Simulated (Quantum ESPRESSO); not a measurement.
# Near-edge structure at the Ge K edge of Ca3GeN (Pm-3m)

Aim: the near-edge shape at the Ge K edge of Ca3GeN (Pm-3m), and what the core hole does to it.

Calculated with Quantum ESPRESSO 7.5; X-ray absorption near-edge structure, plane-wave PAW LDA, one-electron final states by a Lanczos continued fraction.

### Step 1. Starting point

Symmetry: Pm-3m, No. 221, cubic system. The conventional cell has a = 4.757 Å, b = 4.757 Å, c = 4.757 Å, α = 90.00°, β = 90.00°, γ = 90.00°. Nearest to Ge lie 12 Ca at 3.36 Å. Ca has 2 N at 2.38 Å nearest. Nearest to N lie 6 Ca at 2.38 Å. Farther neighbours and most contacts between anions are not listed.

### Step 2. The field without a hole

A plain self-consistent run shows whether there is a gap, which decides the set-up of the core-hole run.

The PAW data sets are made with ld1.x, with reconstruction data.

Contents of scf.in:

```
&control
   calculation='scf', prefix='x', pseudo_dir='../pp', outdir='tmp', tprnfor=.true.
/
&system
   ibrav=0, nat=5, ntyp=3, nbnd=24
   ecutwfc=45, ecutrho=370
   occupations='smearing', smearing='mv', degauss=0.015
/
&electrons
   conv_thr=5.0e-08, electron_maxstep=120
   mixing_beta=0.5
/
ATOMIC_SPECIES
Ge3 1.0 Ge.lda-nx-kjpaw.UPF
Ca 1.0 Ca.lda-spn-kjpaw.UPF
N 1.0 N.lda-n-kjpaw.UPF
CELL_PARAMETERS angstrom
  4.75730000 0.00000000 0.00000000
  0.00000000 4.75730000 0.00000000
  0.00000000 0.00000000 4.75730000
ATOMIC_POSITIONS crystal
Ge3  0.00000000 0.00000000 0.00000000
Ca   0.50000000 0.50000000 0.00000000
Ca   0.50000000 0.00000000 0.50000000
Ca   0.00000000 0.50000000 0.50000000
N    0.50000000 0.50000000 0.50000000
K_POINTS automatic
6 6 6 0 0 0
```

The run is started by

```sh
> OMP_NUM_THREADS=1 mpirun --oversubscribe --bind-to none -np 4 pw.x -nk 4 -in scf.in > scf.out
```

What it wrote:

```text
     [... banner and references ...]
using ibrav=0 with symmetry is DISCOURAGED, use correct ibrav instead

     G-vector sticks info
     --------------------

     Using Slab Decomposition

     bravais-lattice index     =            0
     lattice parameter (alat)  =       8.9900  a.u.
     unit-cell volume          =     726.5713 (a.u.)^3
     number of atoms/cell      =            5
     number of atomic types    =            3
     number of electrons       =        39.00
     number of Kohn-Sham states=           24
     kinetic-energy cutoff     =      45.0000  Ry
     charge density cutoff     =     370.0000  Ry
     scf convergence threshold =      5.0E-08
     mixing beta               =       0.5000
     number of iterations used =            8  plain     mixing
     Exchange-correlation= SLA  PZ   NOGX NOGC
                           (   1   1   0   0   0   0   0)

     celldm(1)=   8.989994  celldm(2)=   0.000000  celldm(3)=   0.000000
     celldm(4)=   0.000000  celldm(5)=   0.000000  celldm(6)=   0.000000

     crystal axes: (cart. coord. in units of alat)
               a(1) = (   1.000000   0.000000   0.000000 )
               a(2) = (   0.000000   1.000000   0.000000 )
               a(3) = (   0.000000   0.000000   1.000000 )

     reciprocal axes: (cart. coord. in units 2 pi/alat)
               b(1) = (  1.000000  0.000000  0.000000 )
               b(2) = (  0.000000  1.000000  0.000000 )
               b(3) = (  0.000000  0.000000  1.000000 )

     PseudoPot. #1 for Ge:     Pseudo is Projector augmented-wave + core cor, Zval =  4.0

     PseudoPot. #2 for Ca:     Pseudo is Projector augmented-wave + core cor, Zval = 10.0

     ../pp/N.lda-n-kjpaw.UPF
     Pseudo is Projector augmented-wave + core cor, Zval =  5.0
     Shape of augmentation charge: PSQ
     Using radial grid of 1085 points,  4 beta functions with:
                l(1) =   0
                l(2) =   0
                l(3) =   1
                l(4) =   1
     Q(r) pseudized with 0 coefficients

     atomic species   valence    mass     pseudopotential
     Ge3               4.00     1.00000     Ge( 1.00)
     Ca               10.00     1.00000     Ca( 1.00)
     N                 5.00     1.00000     N ( 1.00)

     48 Sym. Ops., with inversion, found

   Cartesian axes

     site n.     atom                  positions (alat units)
         1        Ge3    tau(   1) = (   0.0000000   0.0000000   0.0000000  )
         2        Ca     tau(   2) = (   0.5000000   0.5000000   0.0000000  )
         3        Ca     tau(   3) = (   0.5000000   0.0000000   0.5000000  )
         4        Ca     tau(   4) = (   0.0000000   0.5000000   0.5000000  )
         5        N      tau(   5) = (   0.5000000   0.5000000   0.5000000  )

     number of k points=    20  Marzari-Vanderbilt smearing, width (Ry)=  0.0150
                       cart. coord. in units 2pi/alat
        k(    1) = (   0.0000000   0.0000000   0.0000000), wk =   0.0092593
        k(    2) = (   0.0000000   0.0000000   0.1666667), wk =   0.0555556
        k(    3) = (   0.0000000   0.0000000   0.3333333), wk =   0.0555556
        k(    4) = (   0.0000000   0.0000000  -0.5000000), wk =   0.0277778
        k(    5) = (   0.0000000   0.1666667   0.1666667), wk =   0.1111111
[...]
k(   18) = (   0.3333333   0.3333333  -0.5000000), wk =   0.1111111
        k(   19) = (   0.3333333  -0.5000000  -0.5000000), wk =   0.0555556
        k(   20) = (  -0.5000000  -0.5000000  -0.5000000), wk =   0.0092593

     Dense  grid:    87391 G-vectors     FFT dimensions: (  60,  60,  60)

     Smooth grid:    29423 G-vectors     FFT dimensions: (  40,  40,  40)

     Initial potential from superposition of free atoms

     starting charge      38.9868, renormalised to      39.0000
     Starting wfcs are   32 randomized atomic wfcs
     Checking if some PAW data can be deallocated...

[...]
ethr =  1.52E-04,  avg # of iterations =  4.7

     total energy              =    -576.48320902 Ry
     estimated scf accuracy    <       0.02162443 Ry

[...]
total energy              =    -576.47782403 Ry
[...]
iteration # 19     ecut=    45.00 Ry     beta= 0.50
     Davidson diagonalization with overlap
     ethr =  7.71E-10,  avg # of iterations =  5.7

     total energy              =    -576.47782420 Ry
     estimated scf accuracy    <       0.00000008 Ry

     iteration # 20     ecut=    45.00 Ry     beta= 0.50
     Davidson diagonalization with overlap
     ethr =  1.93E-10,  avg # of iterations =  5.0

     total energy              =    -576.47782424 Ry
     estimated scf accuracy    <       0.00000008 Ry

     iteration # 21     ecut=    45.00 Ry     beta= 0.50
     Davidson diagonalization with overlap
     ethr =  1.93E-10,  avg # of iterations =  1.2

     End of self-consistent calculation

          k = 0.0000 0.0000 0.0000 (  3743 PWs)   bands (ev):

   -32.4251 -32.3168 -32.3168 -13.9241 -13.9241 -13.9241 -13.6954 -13.6954
   -13.6954 -13.4255 -13.4255 -13.4255  -4.9770  -0.5305   6.2158   6.2158
     6.2158   8.0082   8.0082   8.0188   8.0188   8.0188   8.9695   9.3276

          k = 0.0000 0.0000 0.1667 (  3755 PWs)   bands (ev):

   -32.4186 -32.3232 -32.3168 -13.9069 -13.9069 -13.9050 -13.7013 -13.7013
   -13.6982 -13.4682 -13.4373 -13.4373  -4.8729  -0.4437   5.7648   6.1922
[...]
k = 0.0000 0.0000 0.3333 (  3727 PWs)   bands (ev):

[...]
k = 0.0000 0.0000-0.5000 (  3668 PWs)   bands (ev):

[...]
k = 0.0000 0.1667 0.1667 (  3731 PWs)   bands (ev):

[...]
k = 0.0000 0.1667 0.3333 (  3692 PWs)   bands (ev):

[...]
k = 0.0000 0.1667-0.5000 (  3700 PWs)   bands (ev):

[...]
k = 0.0000 0.3333 0.3333 (  3696 PWs)   bands (ev):

[...]
k = 0.0000 0.3333-0.5000 (  3702 PWs)   bands (ev):

[...]
k = 0.0000-0.5000-0.5000 (  3676 PWs)   bands (ev):

[...]
k = 0.1667 0.1667 0.1667 (  3713 PWs)   bands (ev):

[...]
k = 0.1667 0.1667 0.3333 (  3697 PWs)   bands (ev):

[...]
k = 0.1667 0.1667-0.5000 (  3712 PWs)   bands (ev):

[...]
k = 0.1667 0.3333 0.3333 (  3702 PWs)   bands (ev):

[...]
k = 0.1667 0.3333-0.5000 (  3714 PWs)   bands (ev):

[...]
k = 0.1667-0.5000-0.5000 (  3688 PWs)   bands (ev):

[...]
k = 0.3333 0.3333 0.3333 (  3710 PWs)   bands (ev):

[...]
k = 0.3333 0.3333-0.5000 (  3680 PWs)   bands (ev):

[...]
k = 0.3333-0.5000-0.5000 (  3708 PWs)   bands (ev):

[...]
k =-0.5000-0.5000-0.5000 (  3648 PWs)   bands (ev):

   -32.3515 -32.3515 -32.3515 -14.1897 -13.9373 -13.9373 -13.9373 -13.5539
   -13.5539 -13.5539 -13.3360 -13.3360  -3.7408   0.0646   4.4518   4.4518
     4.4518   6.2558   6.2558   6.2558   9.6487   9.6487   9.6487  10.9392

     the Fermi energy is     6.8751 ev

!    total energy              =    -576.47782421 Ry
     total all-electron energy =     -8373.882775 Ry
     estimated scf accuracy    <       0.00000003 Ry
     smearing contrib. (-TS)   =       0.00058755 Ry
     internal energy E=F+TS    =    -576.47841176 Ry

     The total energy is F=E-TS. E is the sum of the following terms:
     one-electron contribution =     -98.07598650 Ry
     hartree contribution      =      63.33185552 Ry
     xc contribution           =     -48.40803035 Ry
     ewald contribution        =    -168.82031753 Ry
     one-center paw contrib.   =    -324.50593290 Ry

     convergence has been achieved in  21 iterations

     Forces acting on atoms (cartesian axes, Ry/au):

     atom    1 type  1   force =     0.00000000    0.00000000    0.00000000
     atom    2 type  2   force =     0.00000000    0.00000000    0.00000000
     atom    3 type  2   force =     0.00000000    0.00000000    0.00000000
     atom    4 type  2   force =     0.00000000    0.00000000    0.00000000
     atom    5 type  3   force =     0.00000000    0.00000000    0.00000000

     Total force =     0.000000     Total SCF correction =     0.000000

     XML data file, charge density, pseudopotentials, collected wavefunctions

=------------------------------------------------------------------------------=
   JOB DONE.
=------------------------------------------------------------------------------=
```

Wall time 22 s (4 MPI ranks of Intel Xeon Platinum 8488C (Sapphire Rapids), shared host); peak memory 0.18 GiB.

Absorbing atoms carry a label of their own (element plus a letter or digit), as the spectrum program needs them as separate species.

The mesh shows no gap, so the system is treated as a metal and the core electron is put at the Fermi level (neutral cell).

### Step 3. Spectrum without a core hole, Ge atom 1

Without a hole the spectrum is the empty density of states of the right symmetry on the absorber, weighted by matrix elements. It needs only the small cell and serves as the baseline.

The absorber has 12 Ca at 3.36 Å (cuboctahedral, site symmetry m-3m).

Contents of xspectra.in:

```
&input_xspectra
   calculation='xanes_dipole', edge='K'
   prefix='x', outdir='tmp', xiabs=1, xe0=6.8751
   xonly_plot=.false., x_save_file='xanes.sav'
   xniter=3000, xcheck_conv=20, xerror=0.005
   xcoordcrys=.false., xepsilon(1)=1, xepsilon(2)=0, xepsilon(3)=0
/
&plot
   xnepoint=413, xemin=-10, xemax=45, terminator=.true., cut_occ_states=.true.
   xgamma=0.4
/
&pseudos
   filecore='../Ge.wfc'
/
&cut_occ
   cut_desmooth=0.1, cut_stepl=0.05, cut_stepu=0.05, cut_ierror=1e-5
/
5 5 5 0 0 0
```

The run is started by

```sh
> OMP_NUM_THREADS=1 mpirun --oversubscribe --bind-to none -np 4 xspectra.x -nk 4 -in xspectra.in > xspectra.out
```

What it wrote:

```text
     [... banner and references ...]
Reading input_file

     calculation: xanes_dipole

     xepsilon  [cartesian coordinates]:   1.000000   0.000000   0.000000

     xonly_plot: FALSE
        => complete calculation: Lanczos + spectrum plot

     filecore (core-wavefunction file): ../Ge.wfc

     main plot parameters:
        cut_occ_states: TRUE
        gamma_mode:  constant
        -> using xgamma [eV]:  0.40
        xemin [eV]: -10.00
        xemax [eV]:  45.00
        xnepoint:  413
        xe0 [eV]:   6.875100 (energy zero read in input file)

[...]
x_save_file name:
     ->  xanes.sav
     x_save_file version:  2

     ... End STEP 1 ...

     ... Begin STEP 2 ...

     The spectrum is calculated using the following parameters:
        xe0 [eV]:    6.8751
        the occupied states are elimintate from the spectrum
        xemin [eV]: -10.00
        xemax [eV]:  45.00
        xnepoint:  413
        constant broadening parameter [eV]:    0.400
        Core level energy [eV]: -0.1110E+05
         (from electron binding energy of neutral atoms in X-ray data booklet)

     Cross-section successfully written in xanes.dat

     ... End STEP 2 ...

                                END JOB XSpectra
```

Run time: 27 s. Hardware: 4 MPI ranks; peak memory 0.15 GiB; 1.8 min of CPU time.

The core hole lives too briefly for so narrow a line (tabulated full width 2.0 eV). The run keeps xgamma small, and the tables are broadened afterwards: Lorentzian half width 0.98 eV up to 4 eV, rising linearly to 1.75 eV at 25 eV (not a setting of the program: the run's 0.4 eV curve was folded afterwards with a further Lorentzian).

The Ge K spectrum, Ge atom 1, no core hole (energy from the energy zero of the input (xe0, at the border of filled and empty states); intensity scaled to a mean of 1 over the first 20 eV; folded afterwards to Lorentzian half width 0.98 eV up to 4 eV, rising linearly to 1.75 eV at 25 eV; the points at xe0, where the cut of filled states can leave a spike, are interpolated):

| E (eV) | intensity |
| --- | --- |
| -2.0 | 0.17 |
| -1.5 | 0.23 |
| -1.0 | 0.32 |
| -0.5 | 0.46 |
| 0.0 | 0.60 |
| 0.5 | 0.62 |
| 1.0 | 0.53 |
| 1.5 | 0.46 |
| 2.0 | 0.45 |
| 2.5 | 0.51 |
| 3.0 | 0.61 |
| 3.5 | 0.70 |
| 4.0 | 0.77 |
| 4.5 | 0.87 |
| 5.0 | 1.03 |
| 5.5 | 1.26 |
| 6.0 | 1.60 |
| 6.5 | 1.88 |
| 7.0 | 1.94 |
| 7.5 | 1.83 |
| 8.0 | 1.69 |
| 8.5 | 1.63 |
| 9.0 | 1.67 |
| 9.5 | 1.64 |
| 10.0 | 1.46 |
| 10.5 | 1.24 |
| 11.0 | 1.07 |
| 11.5 | 0.99 |
| 12.0 | 0.92 |
| 12.5 | 0.84 |
| 13.0 | 0.76 |
| 13.5 | 0.70 |
| 14.0 | 0.65 |
| 14.5 | 0.62 |
| 15.0 | 0.63 |
| 15.5 | 0.66 |
| 16.0 | 0.71 |
| 16.5 | 0.76 |
| 17.0 | 0.81 |
| 17.5 | 0.86 |
| 18.0 | 0.91 |
| 18.5 | 0.95 |
| 19.0 | 0.98 |
| 19.5 | 1.02 |
| 20.0 | 1.07 |
| 20.5 | 1.13 |
| 21.0 | 1.21 |
| 21.5 | 1.29 |
| 22.0 | 1.34 |
| 22.5 | 1.36 |
| 23.0 | 1.33 |
| 23.5 | 1.27 |
| 24.0 | 1.19 |
| 24.5 | 1.10 |
| 25.0 | 1.04 |
| 25.5 | 1.01 |
| 26.0 | 1.00 |
| 26.5 | 0.98 |
| 27.0 | 0.95 |
| 27.5 | 0.89 |
| 28.0 | 0.82 |
| 28.5 | 0.76 |
| 29.0 | 0.72 |
| 29.5 | 0.70 |
| 30.0 | 0.68 |
| 30.5 | 0.67 |
| 31.0 | 0.66 |
| 31.5 | 0.66 |
| 32.0 | 0.66 |

Main maxima below 30 eV (height): 0.3 eV (0.63), 6.8 eV (1.94), 9.1 eV (1.68) and 22.4 eV (1.36). A K edge sees empty p states on the absorber.

### Step 4. Reference energy of the supercell

The photon energy needs a difference of total energies, so the cell and mesh of the coming hole run are first run without a hole.

Contents of scf.in:

```
&control
   calculation='scf', prefix='x', pseudo_dir='../pp', outdir='tmp', tprnfor=.true.
/
&system
   ibrav=0, nat=10, ntyp=3, nbnd=48
   ecutwfc=45, ecutrho=370
   occupations='smearing', smearing='mv', degauss=0.015
/
&electrons
   conv_thr=1.0e-07, electron_maxstep=120
   mixing_beta=0.5
/
ATOMIC_SPECIES
Ge 1.0 Ge.lda-nx-kjpaw.UPF
Ca 1.0 Ca.lda-spn-kjpaw.UPF
N 1.0 N.lda-n-kjpaw.UPF
CELL_PARAMETERS angstrom
  4.75730000 0.00000000 4.75730000
  0.00000000 4.75730000 4.75730000
  0.00000000 -4.75730000 4.75730000
ATOMIC_POSITIONS crystal
Ge   0.00000000 0.00000000 0.00000000
Ge   0.00000000 0.50000000 0.50000000
Ca   0.50000000 0.00000000 0.50000000
Ca   0.50000000 0.50000000 0.00000000
Ca   0.50000000 0.00000000 0.00000000
Ca   0.50000000 0.50000000 0.50000000
Ca   0.00000000 0.50000000 0.00000000
Ca   0.00000000 0.00000000 0.50000000
N    0.50000000 0.25000000 0.75000000
N    0.50000000 0.75000000 0.25000000
K_POINTS automatic
5 5 5 0 0 0
```

The run is started by

```sh
> OMP_NUM_THREADS=1 mpirun --oversubscribe --bind-to none -np 4 pw.x -nk 4 -in scf.in > scf.out
```

What it wrote:

```text
     [... banner and references ...]
[banner, memory and clock lines left out]
Found identity + (  0.0000 -0.5000 -0.5000) symmetry
     This is a supercell, fractional translations are disabled
     using ibrav=0 with symmetry is DISCOURAGED, use correct ibrav instead

     G-vector sticks info

     bravais-lattice index     =            0
     lattice parameter (alat)  =      12.7138  a.u.
     unit-cell volume          =    1453.1425 (a.u.)^3
[...]
atom    1 type  1   force =     0.00000000    0.00000000    0.00000000
     atom    2 type  1   force =     0.00000000    0.00000000    0.00000000
     atom    3 type  2   force =     0.00000000    0.00000000   -0.00000000
[...]
atom    9 type  3   force =    -0.00000000    0.00000000   -0.00000000
     atom   10 type  3   force =     0.00000000   -0.00000000    0.00000000

     Total force =     0.000000     Total SCF correction =     0.000000

     XML data file, charge density, pseudopotentials, collected wavefunctions
[key lines of the parts left out:]
!    total energy              =   -1152.95533253 Ry
the Fermi energy is     6.8986 ev
convergence has been achieved in  24 iterations
```

Wall time 68 s (4 MPI ranks); peak memory 0.33 GiB; 4.5 min of CPU time.

Reference energy: -227864.954 eV with the cores included.

### Step 5. The atom with a core hole

The frozen core must hold the hole, so the absorber gets a data set of its own.

Contents of Ge.lda-nx-kjpaw-1sch.ld1.in:

```
&input
   title='Ge', zed=32., rel=1, iswitch=3, dft='PZ',
   config='1s1 2s2 2p6 3s2 3p6 4s2 4p3 3d10 4d-1'
/
&inputp
   file_pseudopw='Ge.lda-nx-kjpaw-1sch.UPF', author='',
   lpaw=.true.,
   pseudotype=3,
   lloc=2,
   which_augfun='PSQ',
   rmatch_augfun_nc=.true.,
   nlcc=.true.,
   new_core_ps=.true.,
   rcore=1.8,
   tm=.true.,
   zval=5,
   lgipaw_reconstruction=.true., use_paw_as_gipaw=.true.
/
5
4S  1  0  2.00  0.00  1.50  1.70  0.0
4S  1  0  0.00  0.30  1.50  1.70  0.0
4P  2  1  3.00  0.00  1.50  2.00  0.0
4P  2  1  0.00  2.00  1.50  2.00  0.0
4D  3  2  -2.00  0.50  2.20  2.20  0.0
```

The run is started by

```sh
> ld1.x < Ge.lda-nx-kjpaw-1sch.ld1.in > Ge.lda-nx-kjpaw-1sch.ld1.out
```

What it wrote:

```text
     [... banner and references ...]
PAW data will be used for GIPAW calculation
     --------------------------- All-electron run ----------------------------

     Ge
     scalar relativistic calculation

     atomic number is 32.00
     dft =PZ   lsd =0 sic =0 latt =0  beta=0.20 tr2=1.0E-14
     Exchange-correlation= PZ
                           (   1   1   0   0   0   0   0)
     mesh =1207 r(mesh) = 100.41023 a.u. xmin = -7.00 dx = 0.01250
     1 Ry =  13.60569312 eV, c = 137.03599908

     n l     nl                  e(Ry)          e(Ha)          e(eV)
     1 0     1S 1( 1.00)      -831.9682      -415.9841    -11319.5040
     2 0     2S 1( 2.00)      -106.8851       -53.4426     -1454.2462
     2 1     2P 1( 6.00)       -95.5063       -47.7532     -1299.4300
[...]
3 2     3D 1(10.00)        -3.0471        -1.5235       -41.4577

     final scf error:  8.8E-15 reached in  26 iterations

     Etot =   -3374.224389 Ry,   -1687.112194 Ha,  -45908.661562 eV

     Ekin =    3423.835136 Ry,    1711.917568 Ha,   46583.650159 eV
     Encl =   -8342.046959 Ry,   -4171.023480 Ha, -113499.330942 eV
     Eh   =    1679.714778 Ry,     839.857389 Ha,   22853.683804 eV
     Exc  =    -135.727343 Ry,     -67.863672 Ha,   -1846.664583 eV

     normalization and overlap integrals

     s(1S/1S) =  1.000000  <r> =   0.0466  <r2> =    0.0029  r(max) =   0.0305
     s(1S/2S) = -0.005136
     s(1S/3S) = -0.001950
     s(1S/4S) = -0.000593
     s(2S/2S) =  1.000000  <r> =   0.2057  <r2> =    0.0499  r(max) =   0.1732
[...]
s(2P/2P) =  1.000000  <r> =   0.1779  <r2> =    0.0388  r(max) =   0.1366
     s(2P/3P) = -0.000952
     s(2P/4P) = -0.000218
     s(3S/3S) =  1.000000  <r> =   0.6065  <r2> =    0.4242  r(max) =   0.5269
[...]
Ekin =    3423.835136 Ry,    1711.917568 Ha,   46583.650159 eV
     Encl =   -8342.046959 Ry,   -4171.023480 Ha, -113499.330942 eV
     Eh   =    1679.714778 Ry,     839.857389 Ha,   22853.683804 eV
     Exc  =    -135.727343 Ry,     -67.863672 Ha,   -1846.664583 eV

     normalization and overlap integrals

[...]
s(2S/4S) = -0.000346
     s(2P/2P) =  1.000000  <r> =   0.1779  <r2> =    0.0388  r(max) =   0.1366
     s(2P/3P) = -0.000952
     s(2P/4P) = -0.000218
     s(3S/3S) =  1.000000  <r> =   0.6065  <r2> =    0.4242  r(max) =   0.5269
     s(3S/4S) = -0.000206
     s(3P/3P) =  1.000000  <r> =   0.6193  <r2> =    0.4510  r(max) =   0.5204
     s(3P/4P) = -0.000140
     s(4S/4S) =  1.000000  <r> =   1.9541  <r2> =    4.4068  r(max) =   1.6230
     s(4P/4P) =  1.000000  <r> =   2.5421  <r2> =    7.6763  r(max) =   1.9823
     s(3D/3D) =  1.000000  <r> =   0.6766  <r2> =    0.5794  r(max) =   0.4768

     ------------------------ End of All-electron run ------------------------

     ---------------------- Testing the pseudopotential ----------------------

     Ge
     scalar relativistic calculation

     atomic number is 32.00   valence charge is  5.00
     dft = SLA  PZ   NOGX NOGC   lsd =0 sic =0 latt =0  beta=0.20 tr2=1.0E-14
     mesh =1207 r(mesh) = 100.41023 xmin = -7.00 dx = 0.01250

     n l     nl             e AE (Ry)        e PS (Ry)    De AE-PS (Ry)
     1 0     4S   1( 2.00)       -1.05622       -1.05622        0.00000
     2 1     4P   1( 3.00)       -0.39569       -0.39569        0.00000

     eps = 1.5E-15  iter =  3

     Etot =   -3374.224389 Ry,   -1687.112194 Ha,  -45908.661562 eV
     Etotps =  -144.096756 Ry,     -72.048378 Ha,   -1960.536249 eV

     Ekin =      22.932369 Ry,      11.466185 Ha,     312.010780 eV
     Encl =     -41.168710 Ry,     -20.584355 Ha,    -560.128832 eV
     Ehrt =       9.866926 Ry,       4.933463 Ha,     134.246363 eV
     Ecxc =    -135.727342 Ry,     -67.863671 Ha,   -1846.664559 eV
     (Ecc =      -2.566632 Ry,      -1.283316 Ha,     -34.920805 eV)

     ---------------------- End of pseudopotential test ----------------------
```

The job ended after 0.94 s (1 MPI rank; peak memory 0.12 GiB).

Removing the core electron and adding it to the valence shell costs the free atom 11123.6 eV.

[end of part 1 of 3]

[Banner, clock and machine lines of the logs are left out without a mark of their own.]

[Logs are printed without paths, hosts, clocks, repeated set-up lines and the standing remarks that a program may print on its own settings, such as how far it seeks lower states.]

[Hosts, paths, dates, database ids (printed as entryN), source tags and the programs' standing remarks are cut or masked in the printed files.]

[Lists of maxima count a maximum above −3 eV only where it reaches 4 % of the highest in the window and stands out from its surroundings by 2 % of it (1.5 % where it reaches 55 %); shoulders and weaker maxima are passed over, and of the rest the first, up to two pre-edge ones and the few strongest are named.]
